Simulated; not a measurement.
## HfB2/SiC/Mg: conductance for both polarities

Both polarities of the barrier in HfB2/SiC/Mg, relaxed and compared. The lower electrode is HfB2 AlB2(0001), the upper one Mg hcp(0001); the barrier is SiC zinc blende(111) (whole bilayers). In the first transport cell, after relaxation, the nearest pair of electrode and barrier is Hf–C at 2.19 Å, along the normal, at the lower face and Mg–Si at 3.02 Å, at a slant, at the upper one. All share a net of side 3.15 Å, which strains the lower electrode by +0.0 %, the upper one by -1.2 % and the barrier by +1.7 %, against typed lattice constants near PBE's. The first steps treat the bulk electrodes alone.

Calculated with an electronic-structure code; PBE DFT, plane waves, PAW files, in the first sound run; inputs show where later runs differ.

### 1. The starting structure

The structure is hexagonal, space group P6/mmm (No. 191). Conventional cell: a = 3.150 Å, b = 3.150 Å, c = 3.490 Å, α = 90.00°, β = 90.00°, γ = 120.00°. Nearest to Hf lie 12 B at 2.52 Å. Nearest to B lie 3 B at 1.82 Å and 6 Hf at 2.52 Å. Farther neighbours are not listed.

Coordinates:

```cif
data_structure
_symmetry_space_group_name_H-M 'P 1'
_symmetry_Int_Tables_number 1
_cell_length_a 3.1500
_cell_length_b 3.1500
_cell_length_c 3.4900
_cell_angle_alpha 90.000
_cell_angle_beta 90.000
_cell_angle_gamma 120.000
_cell_volume 29.99
loop_
_atom_site_label
_atom_site_type_symbol
_atom_site_fract_x
_atom_site_fract_y
_atom_site_fract_z
_atom_site_occupancy
Hf1 Hf 0.00000 0.00000 0.00000 1
B2 B 0.33333 0.66667 0.50000 1
B3 B 0.66667 0.33333 0.50000 1
```

### 2. Layer spacing of the electrode, 3 atoms, electrode HfB2 AlB2(0001)

The electrode is held to the junction's net and relaxed along the normal; its spacing is used for the ideal lead layers.

Contents of input.yaml:

```yaml
crystal:
  lattice:
    - [3.15, 0.0, 0.0]
    - [-1.575, 2.7279800219, 0.0]
    - [0.0, 0.0, 3.49]
  atoms:
    - { symbol: Hf, position: [0.0, 0.0, 0.0] }
    - { symbol: B, position: [0.3333333333, 0.6666666667, 0.5] }
    - { symbol: B, position: [0.6666666667, 0.3333333333, 0.5] }
kpoints:
  mp_grid: { grid: [12, 12, 9] }
scf:
  occupations: { method: fermi_dirac, width: 0.1 }
  max_iter: 150
hamiltonian:
  xc: pbe
relax:
  f_tol: 0.01
  max_steps: 40
  cell: { fix: [a, b, angles] }
```

Command:

```bash
$ dft run input.yaml --threads 4 --pin off --max-ram 10240MiB --backend cpu --events-out ev --progress --plain --runs-dir out
```

Numbers of over 12 decimals in the logs are rounded to 6 here.

The program printed:

```text
Engine: dft, aarch64-unknown-linux-gnu
Pseudopotentials: kind: paw
Pseudopotential: Hf, paw, valence charge 26, recommended cutoff 420 eV (normal), Hf.paw
Pseudopotential: B, paw, valence charge 3, recommended cutoff 420 eV (normal), B.paw
Functional definition: PBE
  parameter kappa = 0.804
  parameter beta = 0.066725
  exchange = pbe_x(kappa = kappa, mu = beta*pi^2/3)
  correlation = pbe_c(beta = beta)
Crystal: 3 atoms, lattice volume = 29.990 Å³
Basis set: ecut = 420 eV, 563 PW (Γ), exchange–correlation on 48×48×48 points (8 copies of the dense FFT grid, shifted against one another)
Bands: 20, of which v1, the nominal top of the filled ones, is band 16 counted from 1 (15 counted from 0)
Symmetry: 24 space group operations
Space group: P6/mmm (ITA 191), of the structure as read, at distance tolerance 3.1e-5 Å
k-points: 95 of 1296
Non-local potential: Hf, projectors of the file, l = 0: 3, l = 1: 2, l = 2: 2, l = 3: 3
Non-local potential: B, projectors of the file, l = 0: 2, l = 1: 2, l = 2: 1
PAW form: soft (Blöchl's): semilocal exchange-correlation on the pseudo side does not see the compensation charge
PAW one-centre angular grid: Hf, 590 points (default); XC on 64 Gauss nodes
PAW one-centre angular grid: B, 110 points (default); XC on 64 Gauss nodes
Initial density: superposition of atomic densities (neutral atoms: chi_scale 0, normalization atom), corrected by the library's trained network
Initial wavefunctions: pseudopotential atomic-orbital guess
Functional: x = pbe(κ = 0.804, μ = 0.219515), c = pbe(β = 0.066725)
SCF iter   1: F=—  HF=-16036.221709 eV  |F-HF|=—  |Δ(HF+E_count)|=         —  Δρ=1.76e-3  dr2=1.39e-3  ethr=1.77e-3  ⟨swp⟩=4.0  Hψ=7370  notcnv=0
preconditioner: auto → none  [metal: Δε(μ)=0.162 eV  Ē_g=17.427 eV  σ=0.100 eV  W_gap=0.38  n_scr=8 (ndim 8)  ℏωp=37.1 eV  f_vac=0.000  D(μ)=0.22/eV (n_scr^D=0)  sad-step TF]
SCF iter   2: F=—  HF=-16036.221406 eV  |F-HF|=—  |Δ(HF+E_count)|=   3.03e-4  Δρ=1.02e-3  dr2=5.61e-4  ethr=4.34e-6  ⟨swp⟩=2.0  Hψ=3290  notcnv=0
SCF iter   3: F=—  HF=-16036.221294 eV  |F-HF|=—  |Δ(HF+E_count)|=   1.11e-4  Δρ=5.23e-4  dr2=1.31e-4  ethr=1.75e-6  ⟨swp⟩=2.0  Hψ=3039  notcnv=0
SCF iter   4: F=—  HF=-16036.221222 eV  |F-HF|=—  |Δ(HF+E_count)|=   7.20e-5  Δρ=6.53e-5  dr2=1.52e-6  ethr=4.10e-7  ⟨swp⟩=2.0  Hψ=3424  notcnv=0
SCF iter   5: F=—  HF=-16036.221241 eV  |F-HF|=—  |Δ(HF+E_count)|=   1.85e-5  Δρ=1.65e-5  dr2=5.39e-8  ethr=4.76e-9  ⟨swp⟩=2.0  Hψ=3074  notcnv=0
SCF iter   6: F=-16036.221241 eV  HF=-16036.221241 eV  |F-HF|=3.99e-9  |Δ(HF+E_count)|=   6.04e-9  Δρ=4.04e-6  dr2=5.33e-9  ethr=1.68e-10  ⟨swp⟩=2.7  Hψ=7256  notcnv=0
SCF 1 converged in 6 iterations: F = -16036.221241 eV  dr2 = 5.33e-9
  greatest PAW one-centre occupation: 0.998 electrons in one spin orbital (limit 2), on the Hf atom at site 0 (counted from 0), in its partial waves of l = 0
relax step   1: F+E_penalty+E_count = -16036.22124090 eV  Δ(F+E_penalty+E_count) = +0.000e0 eV  max|allowed force component| = 3.701e-17 eV/Å  Δτ_max = 0.0000 Å  P = -0.962 GPa  Ω = 29.990 Å³  fix = [a, b, alpha, beta, gamma]  reactions: a -1.139, b -1.139 GPa  (6 SCF iters, dr2 threshold 1.00e-7 eV, accepted)
Crystal: 3 atoms, lattice volume = 29.918 Å³
Initial density: handed on by an earlier stage of this run
Initial wavefunctions: those handed on with the density
iter 1 solved again at ethr=7.42e-8 eV; its pass at ethr=3.10e-3 eV (dr2=2.37e-5 eV) is discarded
SCF iter   1: F=—  HF=-16036.221343 eV  |F-HF|=—  |Δ(HF+E_count)|=         —  Δρ=2.69e-4  dr2=2.70e-5  ethr=7.42e-8  ⟨swp⟩=2.2  Hψ=10232  notcnv=0
preconditioner: auto → none  [metal: Δε(μ)=0.164 eV  Ē_g=17.439 eV  σ=0.100 eV  W_gap=0.38  n_scr=8 (ndim 8)  ℏωp=37.2 eV  f_vac=0.000  D(μ)=0.22/eV (n_scr^D=0)]
SCF iter   2: F=—  HF=-16036.221354 eV  |F-HF|=—  |Δ(HF+E_count)|=   1.12e-5  Δρ=1.16e-4  dr2=4.49e-6  ethr=7.42e-8  ⟨swp⟩=2.0  Hψ=3391  notcnv=0
SCF iter   3: F=—  HF=-16036.221352 eV  |F-HF|=—  |Δ(HF+E_count)|=   1.24e-6  Δρ=5.71e-5  dr2=4.43e-7  ethr=1.40e-8  ⟨swp⟩=2.0  Hψ=3050  notcnv=0
SCF iter   4: F=-16036.221352 eV  HF=-16036.221352 eV  |F-HF|=2.66e-8  |Δ(HF+E_count)|=   1.42e-8  Δρ=2.00e-5  dr2=6.04e-8  ethr=9.37e-10  ⟨swp⟩=4.2  Hψ=6925  notcnv=0
SCF 2 converged in 4 iterations: F = -16036.221352 eV  dr2 = 6.04e-8
relax step   2: F+E_penalty+E_count = -16036.22135243 eV  Δ(F+E_penalty+E_count) = -1.115e-4 eV  max|allowed force component| = 3.701e-16 eV/Å  Δτ_max = 0.0000 Å  P = -0.414 GPa  Ω = 29.918 Å³  energy of the carried Pulay correction = +8.008e-5 eV  fix = [a, b, alpha, beta, gamma]  reactions: a -0.855, b -0.855 GPa  (4 SCF iters, dr2 threshold 3.00e-7 eV, accepted)
Crystal: 3 atoms, lattice volume = 29.949 Å³
iter 1 solved again at ethr=1.18e-8 eV; its pass at ethr=3.10e-3 eV (dr2=3.78e-6 eV) is discarded
SCF iter   1: F=—  HF=-16036.221347 eV  |F-HF|=—  |Δ(HF+E_count)|=         —  Δρ=1.04e-4  dr2=4.42e-6  ethr=1.18e-8  ⟨swp⟩=2.3  Hψ=10283  notcnv=0
preconditioner: auto → none  [metal: Δε(μ)=0.161 eV  Ē_g=17.440 eV  σ=0.100 eV  W_gap=0.38  n_scr=8 (ndim 8)  ℏωp=37.2 eV  f_vac=0.000  D(μ)=0.22/eV (n_scr^D=0)]
SCF iter   2: F=—  HF=-16036.221364 eV  |F-HF|=—  |Δ(HF+E_count)|=   1.68e-5  Δρ=4.44e-5  dr2=7.76e-7  ethr=1.18e-8  ⟨swp⟩=2.0  Hψ=3425  notcnv=0
SCF iter   3: F=-16036.221363 eV  HF=-16036.221363 eV  |F-HF|=3.07e-8  |Δ(HF+E_count)|=   2.58e-7  Δρ=2.12e-5  dr2=6.51e-8  ethr=9.37e-10  ⟨swp⟩=4.3  Hψ=6900  notcnv=0
SCF 3 converged in 3 iterations: F = -16036.221363 eV  dr2 = 6.51e-8
relax step   3: F+E_penalty+E_count = -16036.22136332 eV  Δ(F+E_penalty+E_count) = -1.088e-5 eV  max|allowed force component| = 3.793e-16 eV/Å  Δτ_max = 0.0000 Å  P = -0.653 GPa  Ω = 29.949 Å³  energy of the carried Pulay correction = +4.516e-5 eV  fix = [a, b, alpha, beta, gamma]  reactions: a -0.979, b -0.979 GPa  (3 SCF iters, dr2 threshold 3.00e-7 eV, accepted)
Initial wavefunctions: pseudopotential atomic-orbital guess (no wavefunctions were taken with the density)
iter 1 solved again at ethr=5.59e-9 eV; its pass at ethr=3.10e-3 eV (dr2=1.79e-6 eV) is discarded
SCF iter   1: F=—  HF=-16036.221296 eV  |F-HF|=—  |Δ(HF+E_count)|=         —  Δρ=2.13e-5  dr2=6.59e-8  ethr=5.59e-9  ⟨swp⟩=3.7  Hψ=13517  notcnv=0
preconditioner: auto → none  [metal: Δε(μ)=0.161 eV  Ē_g=17.439 eV  σ=0.100 eV  W_gap=0.38  n_scr=8 (ndim 8)  ℏωp=37.2 eV  f_vac=0.000  D(μ)=0.22/eV (n_scr^D=0)]
SCF iter   2: F=—  HF=-16036.221314 eV  |F-HF|=—  |Δ(HF+E_count)|=   1.81e-5  Δρ=1.00e-5  dr2=1.81e-8  ethr=2.06e-10  ⟨swp⟩=2.0  Hψ=3423  notcnv=0
SCF iter   3: F=—  HF=-16036.221314 eV  |F-HF|=—  |Δ(HF+E_count)|=  9.30e-10  Δρ=4.48e-6  dr2=3.75e-9  ethr=5.65e-11  ⟨swp⟩=2.0  Hψ=3214  notcnv=0
SCF iter   4: F=—  HF=-16036.221314 eV  |F-HF|=—  |Δ(HF+E_count)|=  6.97e-10  Δρ=7.26e-7  dr2=6.46e-11  ethr=1.17e-11  ⟨swp⟩=2.0  Hψ=3422  notcnv=0
SCF iter   5: F=-16036.221314 eV  HF=-16036.221314 eV  |F-HF|=2.18e-11  |Δ(HF+E_count)|=  2.91e-11  Δρ=2.39e-7  dr2=1.70e-11  ethr=1.00e-12  ⟨swp⟩=5.6  Hψ=8846  notcnv=0
SCF 4 converged in 5 iterations: F = -16036.221314 eV  dr2 = 1.70e-11
relax step   4: F+E_penalty+E_count = -16036.22131426 eV  Δ(F+E_penalty+E_count) = +4.906e-5 eV  max|allowed force component| = 3.793e-16 eV/Å  Δτ_max = 0.0000 Å  P = -0.655 GPa  Ω = 29.949 Å³  fix = [a, b, alpha, beta, gamma]  reactions: a -0.980, b -0.980 GPa  stress off target by 4.36e-3 GPa on what of the cell is left free  SCF on the basis re-selected at this cell (its energy is not comparable with the rows above)  (5 SCF iters)
basis re-selected at this cell: Δ(F+E_penalty+E_count) = +4.906e-5 eV, ΔP = -0.002 GPa vs the last step (what re-selecting the basis moved, of the pressure what is left beyond the Pulay correction that the steps carried, after the strain that the cell walked since its last selection, with what the two solves' SCF thresholds leave and, on support functions, any second-order correction that the steps lacked; it is no m [...]
SCF converged after 5 iterations
Free energy (F): -16036.221314 eV
Harris-Foulkes:  -16036.221314 eV  (|F-HF|=2.18e-11)
Internal energy: -16036.213710 eV  (E = F + TS)
E sigma→0 (E₀):  -16036.217512 eV
Entropy (-TS):   -0.007604 eV (-2.535 meV/atom)
Fermi energy:    20.422213 eV
--- Per-component energies (eV) ---
  E_band       = 122.994205
  E_kinetic    = 525.165461
  E_local      = -5295.998200  (includes V_loc(G=0)·N_el)
  E_nonlocal   = -1221.922815
  E_hartree    = 2522.548950
  E_xc         = -366.763995
  E_vxc        = -345.976589  (∫ρ·V_xc dr)
  E_paw        = -7085.296741  (= ΣΔE_a)
  E_vpaw       = 1416.628502  (= ΣTr[D̂ρ^β])
  E_aug_tail   = -0.000007  (compensation charges beyond the density's cutoff)
  E_ewald      = -5113.946363
  E_smearing   = -0.007604  (= −TS)
  E_closure    = -0.000000  (closes the sum)
  Σ components = -16036.221314   (vs F -16036.221314, Δ=0.00e0)
--- Forces (eV/Å), atoms counted from 1 ---
  atom   1  Hf     0.00000000     0.00000000     0.00000000
  atom   2  B     -0.00000000    -0.00000000    -0.00000000
  atom   3  B      0.00000000     0.00000000     0.00000000
  max |Σ_I F_I| component: 3.70e-17 eV/Å
--- Stress (GPa, compression-positive) ---
       -0.980466      -0.000000       0.000000
       -0.000000      -0.980466       0.000000
        0.000000       0.000000      -0.004362
  P = ⅓ Tr σ = -0.6551 GPa (-6.551 kbar)
--- Relaxed structure (3 steps of the walk, 3 accepted, 1 SCFs on fresh bases) ---
  F+E_penalty+E_count = -16036.22131426 eV   max|allowed force component| = 3.793e-16 eV/Å   (the final SCF, on the basis selected at the relaxed cell)
  cell:  # Å, volume = 29.9495 Å³
    - [3.150000, 0, 0]
    - [-1.575000, 2.727980, 0]
    - [0, 0, 3.485281]
  atoms:
    - { symbol: Hf, position: [0, 0, 0] }
    - { symbol: B, position: [0.333333, 0.666667, 0.500000] }
    - { symbol: B, position: [0.666667, 0.333333, 0.500000] }
```

It took 3 s on 4 threads of Arm Neoverse V1, shared host; peak memory 0.38 GiB; 11 s of CPU time.

The steps of the relaxation:

```tsv
step	energy less that of the first step (eV)	largest force component (eV/Å)	pressure (GPa)	volume (Å³)
1	0.0000	0.0000	-0.96	29.99
2	-0.0001	0.0000	-0.41	29.92
3	-0.0001	0.0000	-0.65	29.95
4*	-0.0001	0.0000	-0.66	29.95
```

Relaxation steps marked * repeat the geometry before them on a plane-wave basis chosen anew for their cell, so energy and pressure can jump there.

Forces are held to the 24 operations that the run works with; a distortion that breaks them can't arise in this run.

```tsv
conventional cell, symmetrised	before	after	change
a (Å)	3.150	3.150	-0.0 %
b (Å)	3.150	3.150	-0.0 %
c (Å)	3.490	3.485	-0.1 %
volume (Å³/atom)	10.00	9.98	-0.1 %
```

Final coordinates:

```xyz
3
Lattice="3.1500 0.0000 0.0000 -1.5750 2.7280 0.0000 0.0000 0.0000 3.4853" Properties=species:S:1:pos:R:3 pbc="T T T"
Hf    0.0000    0.0000    0.0000
B     0.0000    1.8187    1.7426
B     1.5750    0.9093    1.7426
```

This step gave:

```
free energy  : -16036.2213 eV
Fermi energy : 20.42 eV
pressure     : -0.6551 GPa
```

### 3. Layer spacing of the electrode, 2 atoms, electrode Mg hcp(0001)

System of this step: Mg. The structure is hexagonal, space group P6_3/mmc (No. 194). The conventional cell has a = 3.150 Å, b = 3.150 Å, c = 5.236 Å, α = 90.00°, β = 90.00°, γ = 120.00°. Mg has 12 Mg at 3.15 to 3.19 Å nearest.

The electrode is held to the junction's net and relaxed along the normal; its spacing is used for the ideal lead layers.

input.yaml, the sections that differ from step 2:

```yaml
crystal:
  lattice:
    - [3.15, 0.0, 0.0]
    - [-1.575, 2.7279800219, 0.0]
    - [0.0, 0.0, 5.2355548589]
  atoms:
    - { symbol: Mg, position: [0.0, 0.0, 0.0] }
    - { symbol: Mg, position: [0.3333333333, 0.6666666667, 0.5] }
kpoints:
  mp_grid: { grid: [12, 12, 6] }
# scf, hamiltonian, relax: as in step 2
```

The program printed:

```text
[...]
Crystal: 2 atoms, lattice volume = 44.990 Å³
Basis set: ecut = 420 eV, 881 PW (Γ), exchange–correlation on 48×48×72 points (8 copies of the dense FFT grid, shifted against one another)
Bands: 14, of which v1, the nominal top of the filled ones, is band 10 counted from 1 (9 counted from 0)
Symmetry: 24 space group operations
[...]
k-points: 76 of 864
[...]
SCF iter   1: F=—  HF=-3847.614069 eV  |F-HF|=—  |Δ(HF+E_count)|=         —  Δρ=7.71e-4  dr2=2.95e-4  ethr=1.77e-3  ⟨swp⟩=5.0  Hψ=5338  notcnv=0
[...]
SCF iter   6: F=-3847.613744 eV  HF=-3847.613744 eV  |F-HF|=1.57e-9  |Δ(HF+E_count)|=   6.31e-9  Δρ=2.65e-6  dr2=1.53e-9  ethr=3.97e-11  ⟨swp⟩=1.9  Hψ=3340  notcnv=0
SCF 1 converged in 6 iterations: F = -3847.613744 eV  dr2 = 1.53e-9
[...]
relax step   1: F+E_penalty+E_count = -3847.61374448 eV  Δ(F+E_penalty+E_count) = +0.000e0 eV  max|allowed force component| = 2.313e-18 eV/Å  Δτ_max = 0.0000 Å  P = +0.810 GPa  Ω = 44.990 Å³  fix = [a, b, alpha, beta, gamma]  reactions: a +1.568, b +1.568 GPa  (6 SCF iters, dr2 threshold 1.00e-7 eV, accepted)
Crystal: 2 atoms, lattice volume = 44.692 Å³
[...]
SCF iter   3: F=-3847.614564 eV  HF=-3847.614564 eV  |F-HF|=5.23e-10  |Δ(HF+E_count)|=   1.24e-6  Δρ=2.30e-6  dr2=2.12e-9  ethr=1.00e-9  ⟨swp⟩=3.7  Hψ=4122  notcnv=0
SCF 2 converged in 3 iterations: F = -3847.614564 eV  dr2 = 2.12e-9
relax step   2: F+E_penalty+E_count = -3847.61456423 eV  Δ(F+E_penalty+E_count) = -8.198e-4 eV  max|allowed force component| = 4.857e-17 eV/Å  Δτ_max = 0.0000 Å  P = +1.058 GPa  Ω = 44.692 Å³  energy of the carried Pulay correction = +6.166e-6 eV  fix = [a, b, alpha, beta, gamma]  reactions: a +1.667, b +1.667 GPa  (3 SCF iters, dr2 threshold 2.00e-7 eV, accepted)
Crystal: 2 atoms, lattice volume = 44.603 Å³
[...]
SCF iter   3: F=-3847.614608 eV  HF=-3847.614608 eV  |F-HF|=5.00e-11  |Δ(HF+E_count)|=   1.18e-7  Δρ=8.94e-7  dr2=3.35e-10  ethr=3.27e-10  ⟨swp⟩=4.1  Hψ=3111  notcnv=0
SCF 3 converged in 3 iterations: F = -3847.614608 eV  dr2 = 3.35e-10
relax step   3: F+E_penalty+E_count = -3847.61460843 eV  Δ(F+E_penalty+E_count) = -4.419e-5 eV  max|allowed force component| = 4.395e-17 eV/Å  Δτ_max = 0.0000 Å  P = +1.134 GPa  Ω = 44.603 Å³  energy of the carried Pulay correction = +8.011e-6 eV  fix = [a, b, alpha, beta, gamma]  reactions: a +1.697, b +1.697 GPa  (3 SCF iters, dr2 threshold 6.54e-8 eV, accepted)
[...]
SCF iter   4: F=-3847.614600 eV  HF=-3847.614600 eV  |F-HF|=2.73e-12  |Δ(HF+E_count)|=  8.41e-11  Δρ=8.52e-8  dr2=5.20e-13  ethr=1.00e-12  ⟨swp⟩=5.0  Hψ=3880  notcnv=0
SCF 4 converged in 4 iterations: F = -3847.614600 eV  dr2 = 5.20e-13
relax step   4: F+E_penalty+E_count = -3847.61459956 eV  Δ(F+E_penalty+E_count) = +8.871e-6 eV  max|allowed force component| = 6.476e-17 eV/Å  Δτ_max = 0.0000 Å  P = +1.134 GPa  Ω = 44.603 Å³  fix = [a, b, alpha, beta, gamma]  reactions: a +1.697, b +1.697 GPa  stress off target by 9.47e-3 GPa on what of the cell is left free  SCF on the basis re-selected at this cell (its energy is not comparable with the rows above)  (4 SCF iters)
[...]
SCF converged after 4 iterations
Free energy (F): -3847.614600 eV
[...]
Internal energy: -3847.587768 eV  (E = F + TS)
E sigma→0 (E₀):  -3847.601184 eV
Entropy (-TS):   -0.026831 eV (-13.416 meV/atom)
Fermi energy:    5.876049 eV
[...]
--- Stress (GPa, compression-positive) ---
        1.696605       0.000000      -0.000000
        0.000000       1.696605       0.000000
       -0.000000       0.000000       0.009471
  P = ⅓ Tr σ = 1.1342 GPa (11.342 kbar)
--- Relaxed structure (3 steps of the walk, 3 accepted, 1 SCFs on fresh bases) ---
[...]
cell:  # Å, volume = 44.6032 Å³
    - [3.150000, 0, 0.0]
    - [-1.575000, 2.727980, 0.0]
    - [0.0, 0.0, 5.190566]
  atoms:
    - { symbol: Mg, position: [9.25185853962003e-18, -5.08852219630634e-17, 0.0] }
    - { symbol: Mg, position: [0.333333, 0.666667, 0.5] }
```

The job ended after 2 s (4 threads; peak memory 0.33 GiB).

The steps of the relaxation:

```tsv
step	energy less that of the first step (eV)	largest force component (eV/Å)	pressure (GPa)	volume (Å³)
1	0.0000	0.0000	0.81	44.99
2	-0.0008	0.0000	1.06	44.69
3	-0.0009	0.0000	1.13	44.60
4*	-0.0009	0.0000	1.13	44.60
```

Relaxation steps marked * repeat the geometry before them on a plane-wave basis chosen anew for their cell, so energy and pressure can jump there.

Forces are held to the 24 operations that the run works with; a distortion that breaks them can't arise in this run.

```tsv
conventional cell, symmetrised	before	after	change
a (Å)	3.150	3.150	-0.0 %
b (Å)	3.150	3.150	-0.0 %
c (Å)	5.236	5.191	-0.9 %
volume (Å³/atom)	22.49	22.30	-0.9 %
```

The relaxed structure:

```cif
data_structure
_symmetry_space_group_name_H-M 'P 1'
_symmetry_Int_Tables_number 1
_cell_length_a 3.1500
_cell_length_b 3.1500
_cell_length_c 5.1906
_cell_angle_alpha 90.000
_cell_angle_beta 90.000
_cell_angle_gamma 120.000
_cell_volume 44.60
loop_
_atom_site_label
_atom_site_type_symbol
_atom_site_fract_x
_atom_site_fract_y
_atom_site_fract_z
_atom_site_occupancy
Mg1 Mg 0.00000 0.00000 0.00000 1
Mg2 Mg 0.33333 0.66667 0.50000 1
```

This step gave:

| Quantity | Value |
| --- | --- |
| free energy | -3847.6146 eV |
| Fermi energy | 5.876 eV |
| pressure | 1.134 GPa |

(Continued in part 2 of 6.)

[Logs are printed without paths, hosts, clocks, repeated set-up lines and the standing remarks that a program may print on its own settings, such as how far it seeks lower states.]

[Hosts, paths, dates, database ids (printed as entryN), source tags and the programs' standing remarks are cut or masked in the printed files.]
